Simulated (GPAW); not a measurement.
Computed results, one entry a study.

```
! title: 1T-HfSSe monolayer: simulated STM images
! method: GPAW, PAW setups; slab in vacuum (and 1 further level or step)
! program: GPAW 26.7.0
! settings of one run: mode pw, cutoff 400 eV, PBE, k mesh (9, 9), fermi-dirac smearing, smearing width 0.05 eV, nbands 160, dipole on, probe 4.8 Å, height 3.5 Å, vac 7 Å, STM (-0.5, 0.5) V
! cost: 3 runs, 5 min in all on 1 thread of Arm Neoverse V2, shared host (the runs of this entry)
! notes: The images are of Tersoff-Hamann type: an s-wave tip, no tip-sample forces, heights closer than in a microscope. The layer’s cell and atoms come from the relaxation; spin-orbit coupling and temperature are left out.
! work function, upper and lower face (Fermi level placed in the gap by the smearing): 5.405 and 5.426 eV
! ionisation energy from the upper face (highest filled level on the mesh): 5.81 eV
! electron affinity from the upper face (lowest empty Kohn-Sham level on the mesh): 4.94 eV
! dipole along the normal: 0.00134 e Å
! corrugation at 0.5 V: 0.835 Å
CELL_PARAMETERS angstrom
3.71249 0.00000 0.00000
-1.85624 3.21510 0.00000
0.00000 0.00000 17.01980
ATOMIC_POSITIONS crystal
Se 0.66667 0.33333 0.41129
Hf 0.00000 0.00000 0.50692
S 0.33333 0.66667 0.58872
```

[Logs are printed without paths, hosts, clocks, repeated set-up lines and the standing remarks that a program may print on its own settings, such as how far it seeks lower states.]

[Hosts, paths, dates, database ids (printed as entryN), source tags and the programs' standing remarks are cut or masked in the printed files.]
